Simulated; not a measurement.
# From LDA to G0W0: SrCl2 (fluorite (111) film, 2 layers)

How far does one-shot GW move the LDA gap of SrCl2 (fluorite (111) film, 2 layers)?

Calculated with an electronic-structure code; LDA, then G0W0 on it, plane waves, PAW.

### Step 1. The structure

The cell holds 6 atoms: 4 Cl and 2 Sr. Its edges and angles: a = 4.933 Å, b = 4.933 Å, c = 39.300 Å, α = 90.0°, β = 90.0°, γ = 120.0°. It derives from SrCl2. Vacuum lies along c.

The start is a generated structure, not a measured one. The default PAW set here is soft_2. Its files were made with PBE. The Coulomb interaction is cut off across the vacuum.

### Step 2. Relaxation

Gaps follow bond lengths, so the structure is brought to rest first.

This step: DFT, LDA, plane waves, PAW.

Contents of input.yaml:

```yaml
crystal:
  lattice:
    - [4.9332718803, 0.0, 0.0]
    - [-2.4666359402, 4.2723387721, 0.0]
    - [0.0, 0.0, 39.3]
  atoms:
    - { symbol: Cl, position: [0.6666666667, 0.3333333333, 0.5256234073] }
    - { symbol: Sr, position: [0.0, 0.0, 0.5512468145] }
    - { symbol: Cl, position: [0.3333333333, 0.6666666667, 0.5768702218] }
    - { symbol: Cl, position: [0.3333333333, 0.6666666667, 0.4231297782] }
    - { symbol: Sr, position: [0.6666666667, 0.3333333333, 0.4487531855] }
    - { symbol: Cl, position: [0.0, 0.0, 0.4743765927] }
  periodic: [true, true, false]
kpoints:
  mp_grid: { grid: [6, 6, 1] }
hamiltonian:
  xc: lda
scf:
  occupations: { method: fermi_dirac, width: 0.02 }
relax:
  f_tol: 0.02
  max_steps: 100
```

Run with:

```
dft run input.yaml --threads 4 --pin off --max-ram 17510MiB --backend cpu --events-out ev --progress --plain --runs-dir out
```

Numbers of over 12 decimals in the logs are rounded to 6 here.

What it wrote:

```text
Engine: dft, aarch64-unknown-linux-gnu
Pseudopotentials: kind: paw
Pseudopotential: Cl, paw, valence charge 7, recommended cutoff 420 eV (normal), Cl.paw
Pseudopotential: Sr, paw, valence charge 10, recommended cutoff 420 eV (normal), Sr.paw
Functional definition: SPW92
  exchange = slater_x
  correlation = pw_c
Crystal: 6 atoms, lattice volume = 828.311 Å³
Basis set: ecut = 420 eV, 16205 PW (Γ)
Bands: 30, of which v1, the nominal top of the filled ones, is band 24 counted from 1 (23 counted from 0)
Symmetry: 12 space group operations
Space group: P-3m1 (ITA 164), of the structure as read, at distance tolerance 9.4e-5 Å
k-points: 7 of 36
Non-local potential: Cl, projectors of the file, l = 0: 2, l = 1: 2, l = 2: 2
Non-local potential: Sr, projectors of the file, l = 0: 3, l = 1: 2, l = 2: 2
PAW form: soft (Blöchl's): semilocal exchange-correlation on the pseudo side does not see the compensation charge
PAW frozen core: Cl, regenerated for the run's functional, and the local potential with it (the file was generated under x = pbe(κ = 0.804, μ = 0.219515), c = pbe(β = 0.066725))
PAW frozen core: Sr, regenerated for the run's functional, and the local potential with it (the file was generated under x = pbe(κ = 0.804, μ = 0.219515), c = pbe(β = 0.066725))
PAW one-centre angular grid: Cl, 110 points (default); XC on 64 Gauss nodes
PAW one-centre angular grid: Sr, 110 points (default); XC on 64 Gauss nodes
Initial density: superposition of atomic densities (neutral atoms: chi_scale 0, normalization atom), corrected by the library's trained network
Initial wavefunctions: pseudopotential atomic-orbital guess
Functional: x = slater, c = lda
SCF iter   1: F=—  HF=-11079.247408 eV  |F-HF|=—  |Δ(HF+E_count)|=         —  Δρ=2.77e-3  dr2=7.02e-2  ethr=1.77e-3  ⟨swp⟩=21.1  Hψ=2139  notcnv=0
preconditioner: auto → Resta (q_TF=auto, 1.697 Å⁻¹)  ε∞=1.4  [insulator: Δε(μ)=4.753 eV  Ē_g=13.103 eV  σ=0.020 eV  W_gap=1.00  n_scr=86 (ndim 8)  ℏωp=8.6 eV  f_vac=0.766  D(μ)=0.00/eV (n_scr^D=0)  ε∞_Penn≈1.4  vacuum switching on, ρ_ref=1.2e-2 e/Å³]
SCF iter   2: F=—  HF=-11079.230742 eV  |F-HF|=—  |Δ(HF+E_count)|=   1.67e-2  Δρ=1.24e-3  dr2=6.00e-3  ethr=1.46e-4  ⟨swp⟩=4.7  Hψ=555  notcnv=0  defer=8
SCF iter   3: F=—  HF=-11079.229870 eV  |F-HF|=—  |Δ(HF+E_count)|=   8.72e-4  Δρ=4.15e-4  dr2=9.41e-4  ethr=1.25e-5  ⟨swp⟩=2.7  Hψ=392  notcnv=0  defer=8
SCF iter   4: F=—  HF=-11079.229761 eV  |F-HF|=—  |Δ(HF+E_count)|=   1.09e-4  Δρ=4.79e-5  dr2=1.88e-5  ethr=1.96e-6  ⟨swp⟩=2.6  Hψ=395  notcnv=0  defer=8
iter 5 did not close the SCF: its close was put off for the readings that it lacked (scf_convergence_deferred on its scf_iter line)
SCF iter   5: F=-11079.229758 eV  HF=-11079.229759 eV  |F-HF|=1.15e-6  |Δ(HF+E_count)|=   1.45e-6  Δρ=1.55e-5  dr2=2.10e-6  ethr=3.92e-8  ⟨swp⟩=3.6  Hψ=478  notcnv=0  defer=8
SCF iter   6: F=-11079.229759 eV  HF=-11079.229759 eV  |F-HF|=6.40e-8  |Δ(HF+E_count)|=   2.92e-7  Δρ=6.70e-6  dr2=1.94e-7  ethr=4.38e-9  ⟨swp⟩=3.0  Hψ=921  notcnv=0
SCF 1 converged in 6 iterations: F = -11079.229759 eV  dr2 = 1.94e-7
  greatest PAW one-centre occupation: 0.986 electrons in one spin orbital (limit 2), on the Sr atom at site 4 (counted from 0), in its partial waves of l = 0
relax step   1: F+E_penalty+E_count = -11079.22975915 eV  Δ(F+E_penalty+E_count) = +0.000e0 eV  max|allowed force component| = 3.716e-1 eV/Å  Δτ_max = 0.0000 Å  (6 SCF iters, dr2 threshold 1.00e-5 eV, accepted)
[...]
relax step   2: F+E_penalty+E_count = -11079.29045602 eV  Δ(F+E_penalty+E_count) = -6.070e-2 eV  max|allowed force component| = 2.108e-1 eV/Å  Δτ_max = 0.1614 Å  (5 SCF iters, dr2 threshold 8.63e-6 eV, accepted)
[...]
relax step   3: F+E_penalty+E_count = -11079.30013249 eV  Δ(F+E_penalty+E_count) = -9.676e-3 eV  max|allowed force component| = 2.016e-2 eV/Å  Δτ_max = 0.0330 Å  (5 SCF iters, dr2 threshold 2.78e-6 eV, accepted)
[...]
relax step   4: F+E_penalty+E_count = -11079.30034330 eV  Δ(F+E_penalty+E_count) = -2.108e-4 eV  max|allowed force component| = 1.164e-3 eV/Å  Δτ_max = 0.0084 Å  (5 SCF iters, accepted)
SCF converged after 5 iterations
Free energy (F): -11079.300343 eV
Harris-Foulkes:  -11079.300343 eV  (|F-HF|=1.78e-9)
Internal energy: -11079.300343 eV  (E = F + TS)
E sigma→0 (E₀):  -11079.300343 eV
Fermi energy:    -4.664654 eV
--- Per-component energies (eV) ---
  E_band       = -779.535636
  E_kinetic    = 1134.260800
  E_local      = -75716.284270  (includes V_loc(G=0)·N_el)
  E_nonlocal   = 532.613368
  E_hartree    = 37079.663263
  E_xc         = -766.990659
  E_vxc        = -809.689810  (∫ρ·V_xc dr)
  E_paw        = -7695.270848  (= ΣΔE_a)
  E_vpaw       = -79.766622  (= ΣTr[D̂ρ^β])
  E_aug_tail   = 0.000394  (compensation charges beyond the density's cutoff)
  E_ewald      = 34351.357370
  E_core_change = 1.350238  (= ΣΔE_core)
  E_smearing   = -0.000000  (= −TS)
  E_closure    = 0.000000  (closes the sum)
  Σ components = -11079.300343   (vs F -11079.300343, Δ=0.00e0)
--- Forces (eV/Å), atoms counted from 1 ---
  atom   1  Cl     0.00000000     0.00000000    -0.00116395
  atom   2  Sr     0.00000000     0.00000000    -0.00097269
  atom   3  Cl    -0.00000000    -0.00000000    -0.00041362
  atom   4  Cl     0.00000000     0.00000000     0.00041362
  atom   5  Sr    -0.00000000    -0.00000000     0.00097269
  atom   6  Cl    -0.00000000    -0.00000000     0.00116395
  max |Σ_I F_I| component: 3.47e-18 eV/Å
--- Relaxed structure (4 steps of the walk, 4 accepted, 0 SCFs on fresh bases) ---
  F+E_penalty+E_count = -11079.30034330 eV   max|allowed force component| = 1.164e-3 eV/Å
  cell:  # Å, volume = 828.3107 Å³
    - [4.933272, 2.886745966544188e-11, 0.0]
    - [-2.466636, 4.272339, 0.0]
    - [0.0, 0.0, 39.3]
  atoms:
    - { symbol: Cl, position: [0.666667, 0.333333, 0.525002] }
    - { symbol: Sr, position: [1.0327703844090657e-18, 2.06554076881813e-18, 0.547744] }
    - { symbol: Cl, position: [0.333333, 0.666667, 0.572508] }
    - { symbol: Cl, position: [0.333333, 0.666667, 0.427492] }
    - { symbol: Sr, position: [0.666667, 0.333333, 0.452256] }
    - { symbol: Cl, position: [-1.8315931734168515e-19, -3.663186346833676e-19, 0.474998] }
```

The job ended after 10 s (4 threads of Arm Neoverse V1, shared host; peak memory 1 GiB; 38 s of CPU time).

Relaxation path:

```csv
step,energy less that of the first step (eV),largest force component (eV/Å)
1,0.0000,0.3716
2,-0.0607,0.2108
3,-0.0704,0.0202
4,-0.0706,0.0012
```

Forces are held to the 12 operations that the run works with; a distortion that breaks them can't arise in this run.

The atoms that moved most (Å):

```csv
atom,dx,dy,dz,length
Cl4,0.000,0.000,0.171,0.171
Cl3,0.000,0.000,-0.171,0.171
Sr5,0.000,0.000,0.138,0.138
Sr2,0.000,0.000,-0.138,0.138
Cl1,0.000,0.000,-0.024,0.024
Cl6,0.000,0.000,0.024,0.024
```

Final coordinates:

```xyz
6
Lattice="4.9333 0.0000 0.0000 -2.4666 4.2723 0.0000 0.0000 0.0000 39.3000" Properties=species:S:1:pos:R:3
Cl    2.4666    1.4241   20.6326
Sr    0.0000    0.0000   21.5263
Cl    0.0000    2.8482   22.4996
Cl    0.0000    2.8482   16.8004
Sr    2.4666    1.4241   17.7737
Cl    0.0000    0.0000   18.6674
```

### Step 3. Bands along the symmetry lines

Levels along a band path, at the cheap level, show where the edges lie and whether the meshes to come will hold them.

The cell differs from the one that the last finished run ended in (c 39.300 → 34.600 Å).

Contents of input.yaml:

```yaml
crystal:
  lattice:
    - [4.9332718803, 0.0, 0.0]
    - [-2.4666359402, 4.2723387721, 0.0]
    - [0.0, 0.0, 34.6]
  atoms:
    - { symbol: Cl, position: [0.6666666667, 0.3333333333, 0.5283983779] }
    - { symbol: Sr, position: [0.0, 0.0, 0.5542290887] }
    - { symbol: Cl, position: [0.3333333333, 0.6666666667, 0.5823571795] }
    - { symbol: Cl, position: [0.3333333333, 0.6666666667, 0.4176428205] }
    - { symbol: Sr, position: [0.6666666667, 0.3333333333, 0.4457709113] }
    - { symbol: Cl, position: [0.0, 0.0, 0.4716016221] }
  periodic: [true, true, false]
kpoints:
  mp_grid: { grid: [6, 6, 1] }
  band_path:
    path:
      - [0, 0, 0]
      - [0.5, 0, 0]
      - [0.3333333333333, 0.3333333333333, 0]
      - [0, 0, 0]
    npoints: 10
hamiltonian:
  xc: lda
scf:
  occupations: { method: fermi_dirac, width: 0.02 }
  n_extra_bands: 6
output:
  eigenvalues: true
  forces: true
  stress: true
  write_density: true
  write_potential: true
  elf: true
  volumetric_format: npy
```

What it wrote:

```text
[...]
Crystal: 6 atoms, lattice volume = 729.251 Å³
Basis set: ecut = 420 eV, 14269 PW (Γ)
Bands: 30, of which v1, the nominal top of the filled ones, is band 24 counted from 1 (23 counted from 0)
Symmetry: 12 space group operations
[...]
k-points: 7 of 36
[...]
SCF iter   1: F=—  HF=-11079.315218 eV  |F-HF|=—  |Δ(HF+E_count)|=         —  Δρ=2.89e-3  dr2=6.09e-2  ethr=1.77e-3  ⟨swp⟩=20.3  Hψ=2177  notcnv=0
[...]
SCF iter   7: F=-11079.300334 eV  HF=-11079.300334 eV  |F-HF|=1.74e-8  |Δ(HF+E_count)|=   1.66e-8  Δρ=1.38e-6  dr2=2.31e-8  ethr=2.08e-10  ⟨swp⟩=13.0  Hψ=1856  notcnv=0
SCF 1 converged in 7 iterations: F = -11079.300334 eV  dr2 = 2.31e-8
[...]
NSCF: frozen V_eff on 31 k-points
WARN: The output density's exchange-correlation potential varies sharply where the density is thin. Do not read a vacuum level from v_tot or v_xc, or from such a field of the output density. On a cell that repeats whose density bears no net charge and no dipole along the vacuum's axis use v_es (v_loc + v_h of the components); under efield.dipole_correction with no amplitude use v_es + v_field, which holds any externa [...]
SCF converged after 7 iterations
Free energy (F): -11079.300334 eV
[...]
Internal energy: -11079.300334 eV  (E = F + TS)
E sigma→0 (E₀):  -11079.300334 eV
Fermi energy:    -4.664716 eV
[...]
--- Forces (eV/Å), atoms counted from 1 ---
  atom   1  Cl     0.00000000     0.00000000    -0.00113634
  atom   2  Sr     0.00000000     0.00000000    -0.00091592
  atom   3  Cl    -0.00000000    -0.00000000    -0.00050450
  atom   4  Cl     0.00000000     0.00000000     0.00050450
  atom   5  Sr    -0.00000000    -0.00000000     0.00091592
  atom   6  Cl     0.00000000    -0.00000000     0.00113634
  max |Σ_I F_I| component: 2.89e-18 eV/Å
--- 2D stress c σ (N/m, compression-positive) ---
       -2.978118       0.000000       0.000000
        0.000000      -2.978118       0.000000
        0.000000       0.000000       0.000000
  P = ½ c Tr σ = -2.9781 N/m
--- Band table (eV; the first three rows and the last of 7) ---
  k-point 0: bands = [... 20 lower, -7.7114, -7.6012, -7.4450, -7.4450, -2.1770, -1.4734 (-1.4734°), -1.1147, -1.1147, ... 2 higher]
  k-point 1: bands = [... 20 lower, -7.6400, -7.5141, -7.4621, -7.4111, -1.7791, -1.3330 (-1.3330°), -0.9720 (-0.9720°), -0.9648 (-0.9648°), ... 2 higher]
  k-point 2: bands = [... 20 lower, -7.5605, -7.5429, -7.4554, -7.2400, -1.4430, -1.0492 (-1.0492°), -0.8418 (-0.8418°), -0.7675 (-0.7675°), ... 2 higher]
  k-point 6: bands = [... 20 lower, -7.5036, -7.4627, -7.4627, -7.2301, -1.2475, -0.8576, -0.8576, -0.3939, ... 2 higher]
  ° read free of the cell's end (the report's vacuum.weakly_bound_levels)
```

The job ended after 10 s (4 threads; peak memory 0.96 GiB).

Reading the cycles: dr2 is the Hartree energy of the density residual (eV), the measure of convergence; HF is the Harris–Foulkes estimate of the energy, which meets the free energy F at convergence.

This step gave:

| Item | Value |
| --- | --- |
| filled bands | 24 |
| gap | 5.010 eV |
| valence top at | M |
| conduction bottom at | Γ |
| least direct gap | 5.268 eV |
| cell height | 34.6 Å |
| thickness between outer atoms | 5.699 Å |
| ionisation potential (top face) | 7.187 eV |
| electron affinity (top face) | 2.177 eV |

The gap is indirect, with the least direct gap 0.26 eV higher.

Electronic bands along the path, in eV, zero at the top of the highest nominally filled band:

```csv
point,band 21,band 22,band 23,band 24,band 25,band 26,band 27,band 28
Γ,-0.52,-0.41,-0.26,-0.26,5.01,5.71,6.07,6.07
halfway,-0.39,-0.31,-0.30,-0.14,5.71,5.99,6.23,6.31
M,-0.46,-0.43,-0.17,0.00,5.59,6.26,6.54,6.58
halfway,-0.48,-0.27,-0.19,-0.03,5.79,6.32,6.34,6.65
K,-0.32,-0.28,-0.28,-0.04,5.94,6.33,6.33,6.79
halfway,-0.51,-0.32,-0.22,-0.12,5.87,6.12,6.13,6.37
Γ,-0.52,-0.41,-0.26,-0.26,5.01,5.71,6.07,6.07
```

Valence density in the ca plane at fractional y = 0.000, with atoms of Sr and Cl within 0.2 Å of it. It is the smooth field of the valence electrons, not physical close to the nuclei.

Values in e/Å³, 7 rows by 16 columns, each cell a mean:
```
0.0 0.0 0.0 0.0 0.0 0.0 0.0 0.0 0.4 1.4 0.7 0.6 2.2 0.5 0.0 0.0
0.0 0.0 0.0 0.0 0.0 0.0 0.0 0.0 0.1 0.4 0.1 0.1 0.4 0.1 0.0 0.0
0.0 0.0 0.0 0.0 0.0 0.0 0.0 0.1 0.1 0.1 0.0 0.1 0.1 0.1 0.0 0.0
0.0 0.0 0.0 0.0 0.0 0.0 0.0 0.1 0.1 0.0 0.0 0.1 0.1 0.1 0.0 0.0
0.0 0.0 0.0 0.0 0.0 0.0 0.0 0.1 0.1 0.1 0.0 0.1 0.1 0.1 0.0 0.0
0.0 0.0 0.0 0.0 0.0 0.0 0.0 0.0 0.1 0.7 0.3 0.2 0.8 0.2 0.0 0.0
0.0 0.0 0.0 0.0 0.0 0.0 0.0 0.0 0.4 1.3 0.9 0.8 2.3 0.7 0.0 0.0
```
Columns run along c (16.0 Å, from fractional 0.20 to 0.66 of the cell), rows up along a (4.9 Å). Atoms in or near the plane, at fractional coordinates: Sr at (0.55, 0.00), Cl at (0.47, 0.00).

ELF in the ca plane at fractional y = 0.000, with atoms of Sr and Cl within 0.2 Å of it. It is the smooth field of the valence electrons, not physical close to the nuclei.

Ten even steps from '0' (0.00) to '9' (0.87), each cell a mean:
```
00000000000000000000015898689725964896100000
00000000000000000000003799999612899972000000
00000000000000000000000368986200256420000000
00000000000000000112210013442000000001211000
00000000000000001234421000000022100124432100
00000000000000001345531000000244310145543100
00000000000000001346531000000245310145543100
00000000000000001245431000000134210135542100
00000000000000000123310001220011100012321000
00000000000000000001100146774100122100000000
00000000000000000000001589998401689851000000
00000000000000000000004899899714988995000000
00000000000000000000016997379725941797100000
```
Columns run along c (16.0 Å, from fractional 0.20 to 0.66 of the cell), rows up along a (4.9 Å). Atoms in or near the plane, at fractional coordinates: Sr at (0.55, 0.00), Cl at (0.47, 0.00).

### Step 4. The quasiparticle correction

Now the one-shot GW correction: screening in the RPA, then the self-energy of the levels asked for.

This step: G0W0 on LDA, plane waves, PAW.

input.yaml, the sections that differ from step 3:

```yaml
kpoints:
  mp_grid: { grid: [3, 3, 1] }
scf:
  occupations: { method: fixed }
  convergence: { dr2_threshold: 1.0e-10 }
gw:
  n_empty_bands: 867
  ecut_chi: 65.0
  qp_bands: [v2, c2]
  qp_kpoints: band_edges
  screening: { model: contour_deformation }
# crystal, hamiltonian: as in step 3
# output: removed
```

What it wrote:

```text
[...]
Crystal: 6 atoms, lattice volume = 729.251 Å³
Basis set: ecut = 420 eV, 14269 PW (Γ)
Bands: 30, of which v1, the nominal top of the filled ones, is band 24 counted from 1 (23 counted from 0)
Symmetry: 12 space group operations
[...]
k-points: 3 of 9
[...]
SCF iter   1: F=—  HF=-11079.319544 eV  |F-HF|=—  |Δ(HF+E_count)|=         —  Δρ=2.96e-3  dr2=6.82e-2  ethr=1.77e-3  ⟨swp⟩=8.3  Hψ=545  notcnv=0  defer=14
[...]
SCF iter  10: F=-11079.299033 eV  HF=-11079.299033 eV  |F-HF|=6.18e-11  |Δ(HF+E_count)|=  1.09e-10  Δρ=3.02e-8  dr2=8.22e-12  ethr=1.00e-12  ⟨swp⟩=30.7  Hψ=864  notcnv=0
SCF 1 converged in 10 iterations: F = -11079.299033 eV  dr2 = 8.22e-12
[...]
G₀W₀ screening: q 1/3
[... further progress lines ...]
[...]
SCF converged after 10 iterations
Free energy (F): -11079.299033 eV
[...]
Internal energy: -11079.299033 eV  (E = F + TS)
E sigma→0 (E₀):  -11079.299033 eV
Fermi energy:    -7.228875 eV
[...]
--- Band table (eV) ---
  k-point 0: bands = [... 20 lower, -7.7100, -7.6001, -7.4436, -7.4436, -2.1760, -1.4726 (-1.4726°), -1.1138, -1.1138, ... 2 higher]
  k-point 1: bands = [... 20 lower, -7.5593, -7.5415, -7.4542, -7.2388, -1.4420, -1.0483 (-1.0483°), -0.8409 (-0.8409°), -0.7667 (-0.7667°), ... 2 higher]
  k-point 2: bands = [... 20 lower, -7.5024, -7.4613, -7.4613, -7.2289, -1.2465, -0.8567, -0.8567, -0.3931, ... 2 higher]
  ° read free of the cell's end (the report's vacuum.weakly_bound_levels)
--- G₀W₀: contour deformation, 5 samples at zero and on the imaginary axis and 1 off it, 9 q-points, 867 empty bands' worth ---
  eigenvalues of the whole cell's RPA ε∞ on this k-mesh (on a slab, of 1 + 4πα/V) = 1.1497, 1.4496, 1.4496; static W/v taken at q = 0 is 0.759711
  gw.qp_kpoints: band_edges: 3 of 3 stored k-points solved, in 1 pass; an edge of the gap read off the rows below is read off those points alone
    ik  band        ε_KS         Σx   Σc(E_QP)       V_xc       Z   E_QP_lin       E_QP  E_QP is
     0    23     -7.4436   -20.8647     2.5138   -16.7599  0.8033    -9.0661    -9.0346  root
     0    24     -7.4436   -20.8647     2.5138   -16.7599  0.8033    -9.0661    -9.0346  root
     0    25     -2.1760    -3.8610    -2.6344    -7.7634  0.8756    -0.8947    -0.9081  root
     0    26     -1.4726    -3.2935    -2.1462    -6.6001  0.8843    -0.3007    -0.3122  root
     1    23     -7.4542   -20.5520     2.5361   -16.3878  0.8014    -9.1174    -9.0823  root
     1    24     -7.2388   -20.6700     2.5283   -16.5289  0.8020    -8.8851    -8.8515  root
     1    25     -1.4420    -5.1886    -3.2233   -10.1400  0.8537     0.3160     0.2860  root
     1    26     -1.0483    -4.1372    -2.7165    -8.3606  0.8678     0.4810     0.4585  root
     2    23     -7.4613   -20.6235     2.4767   -16.5746  0.8039    -9.0638    -9.0334  root
     2    24     -7.2289   -20.7042     2.5187   -16.5910  0.8017    -8.8561    -8.8234  root
     2    25     -1.2465    -5.6385    -3.3058   -10.6768  0.8483     0.5167     0.4860  root
     2    26     -0.8567    -5.0678    -3.2302   -10.0774  0.8536     0.9575     0.9227  root
```

Wall time 4 min (4 threads); peak memory 6.6 GiB.

Numbers from this step:

```yaml
bands_summed: 891
plane_waves_in_the_screening_matrix: 879
q_points_in_the_mesh: 9
g0w0_gap_on_the_mesh: 7.915 eV
k_of_the_valence_top: 0.3333, 0.3333, 0
k_of_the_conduction_bottom: 0, 0, 0
starting_gap_on_the_mesh: 5.053 eV
z_at_the_valence_top: 0.8017
z_at_the_conduction_bottom: 0.8756
least_direct_g0w0_gap_on_the_computed_points: 8.127 eV
```

The gap on the mesh goes from 5.05 eV to 7.92 eV, a correction of +2.86 eV. Between the two edge states, bare exchange in place of the xc potential would open the gap by 8.02 eV, and correlation takes back 5.15 eV. The start differs from the 5.01 eV found before because this mesh misses an edge.

Limits: finite bands, cutoff and mesh; coarse mesh for a sheet; no spin-orbit coupling. v1 is the top filled band, c1 the lowest empty one. The levels before and after the correction (eV, zero at the valence-band top of each column):

```csv
,conduction bottom,valence top
Kohn-Sham,5.05,0.00
G0W0,7.92,0.00
```

```csv
,level,occupation,energy (eV)
Kohn-Sham,Γ v2-v1,2,-0.215
Kohn-Sham,Γ c1,0,5.053
Kohn-Sham,Γ c2,0,5.756
Kohn-Sham,(0.333 0.333 0) v2,2,-0.232
Kohn-Sham,(0.333 0.333 0) v1,2,0.000
Kohn-Sham,(0.333 0.333 0) c1,0,5.982
Kohn-Sham,(0.333 0.333 0) c2,0,6.372
G0W0,Γ v2-v1,2,-0.211
G0W0,Γ c1,0,7.915
G0W0,Γ c2,0,8.511
G0W0,(0.333 0.333 0) v2,2,-0.210
G0W0,(0.333 0.333 0) v1,2,0.000
G0W0,(0.333 0.333 0) c1,0,9.309
G0W0,(0.333 0.333 0) c2,0,9.746
```

How the two edges are built up, in eV (the quasiparticle level is the starting level plus Σx plus Σc less Vxc):

```csv
run,edge,start,Σx,Σc,Vxc,Z,QP
G0W0,valence top,-7.23,-20.70,2.52,-16.59,0.80,-8.82
G0W0,conduction bottom,-2.18,-3.86,-2.63,-7.76,0.88,-0.91
```

The mesh misses an edge: the LDA gap is 5.05 eV on it and 5.01 eV over path and its own mesh together. Taking the shift of +2.86 eV as rigid gives 7.87 eV for the zone.

[end of part 1 of 2]

[Paths, hosts, dates, memory and timing lines, banners, echoed tables and standing remarks are left out of the program output.]

[Logs are printed without paths, hosts, clocks, repeated set-up lines and the standing remarks that a program may print on its own settings, such as how far it seeks lower states.]

[Runs of the session that timed out or met a known fault of the program may be left out.]

[Cells called generated may have been cut or substituted from an entry of the Crystallography Open Database or the Materials Project.]

[Hosts, paths, dates, database ids (printed as entryN), source tags and the programs' standing remarks are cut or masked in the printed files.]
